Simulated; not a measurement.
## 2H-WS2 5 layers, 2H (AA'): dipole of the cell against applied field, fitted and tested on a withheld row

System: 2H-WS2 5 layers, 2H (AA'), 10 S and 5 W in the cell. Cell as run: a = 3.156, b = 3.156, c = 45.552 Å, angles 90.0, 90.0, 120.0°, 15 atoms. From the study “5-layer 2H-WS2 (2H stacking) in a perpendicular field”.

Method: plane-wave DFT, PBE-D4, built-in PAW; response to a field along the normal, atoms held. Semilocal functionals give gaps that are too small, and excitons are not included. Spin-orbit coupling is left out, which matters for the bands of elements this heavy.

The table, with one value held back:

```
applied field (V/Å)  dipole of the cell (e·Å)
               -0.2                         ?
               -0.1                   -0.1228
                  0                    0.0000
                0.1                    0.1228
                0.2                    0.2457
               0.35                    0.4338
```

Q: Fit the rows given and predict the dipole of the cell at applied field = -0.2 V/Å.

**Law.** In a weak field the induced dipole is proportional to the field, so the points should lie on a straight line whose intercept is the permanent dipole. In symbols, p = c0 + c1 F, with dipole of the cell in e·Å.

**Fit.** Least squares on 5 rows: the means are 0.11 for F and 0.1359 for the value; the sums about the means are Sxx = 0.122 and Sxy = 0.150785. So c1 = Sxy/Sxx = 1.23594 and c0 = 0.1359 − c1 × 0.11 = -5.3689e-5.

```
applied field (V/Å)  computed       fit  computed − fit
               -0.1   -0.1228  -0.12365         0.00085
                  0    0.0000  -0.00005         0.00005
                0.1    0.1228   0.12354        -0.00074
                0.2    0.2457   0.24713        -0.00143
               0.35    0.4338   0.43253         0.00127
```

The slope, 1.24 e Å²/V, is the response of the cell; times 14.40 eV Å it is a polarisability volume α of 17.8 Å³. Over the cell's area of 8.626 Å², 4πα/A = 25.9 Å, which in a slab model is d (1 − 1/ε).

**Prediction.** At applied field = -0.2 V/Å the law predicts -0.24724 e·Å. The computed value is -0.2457 e·Å, 0.00154 above the prediction (0.6 % of it). The row lies beyond the fitted rows, so this is an extrapolation. The miss is 1.5 times the rms residual of the fit, 0.00100.

Wall times in the study that this comes from, which may hold more runs than are used here (PBE-D4, WS2, 15 atoms, k-mesh 18×18×1, cutoff 420 eV), all on 8 threads of Arm Neoverse V1, shared host:

| run | runs | wall time |
| --- | --- | --- |
| SCF, bands and DOS | 2 | 60 to 67 s each |
| SCF and bands | 4 | 48 to 49 s each |

[Logs are printed without paths, hosts, clocks, repeated set-up lines and the standing remarks that a program may print on its own settings, such as how far it seeks lower states.]

[Hosts, paths, dates, database ids (printed as entryN), source tags and the programs' standing remarks are cut or masked in the printed files.]

[Maps of the electrostatic potential energy from the program leave out the sawtooth potential of an applied field or a dipole correction, so their vacuum need not be flat; planar profiles and work functions include it.]
